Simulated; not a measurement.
# Calculated records

```
The 1T-PbCl2 bilayer (AA) between two gates
1.0
     4.23606    0.00000    0.00000
    -2.11803    3.66853    0.00000
     0.00000    0.00000   47.38839
Cl Pb
4 2
Direct
  0.66667 0.33333 0.41044
  0.33333 0.66667 0.47312
  0.66667 0.33333 0.52688
  0.33333 0.66667 0.58956
  0.00000 0.00000 0.44174
  0.00000 0.00000 0.55826
# method: plane-wave DFT, LDA, built-in PAW (and 2 further levels or steps)
# program: unnamed code
# settings of one run: cutoff 420 eV, 24×24×1 k-mesh, smearing width 0.05 eV, 2 layers, stack 1T-PbCl2 bilayer (AA), gates two, opposite, displacement field 0, distance from the layer to a gate 5 Å
# cost: 9 runs, 14 min in all on 4 threads of Arm Neoverse V2, shared host (the runs of this entry)
# notes: The program’s warnings: xc potential rough in thin density. Spin-orbit coupling is left out, which matters for the bands of elements this heavy.
# gap with uncharged gates: 2.58 eV
# electrostatic distance between the gates: 10.5 Å
# geometric distance between the gates: 18.5 Å
# gap at 3.62 V/nm: 2.21 eV
```

[Logs are printed without paths, hosts, clocks, repeated set-up lines and the standing remarks that a program may print on its own settings, such as how far it seeks lower states.]

[Hosts, paths, dates, database ids (printed as entryN), source tags and the programs' standing remarks are cut or masked in the printed files.]

[Maps of the electrostatic potential energy from the program leave out the sawtooth potential of an applied field or a dipole correction, so their vacuum need not be flat; planar profiles and work functions include it.]
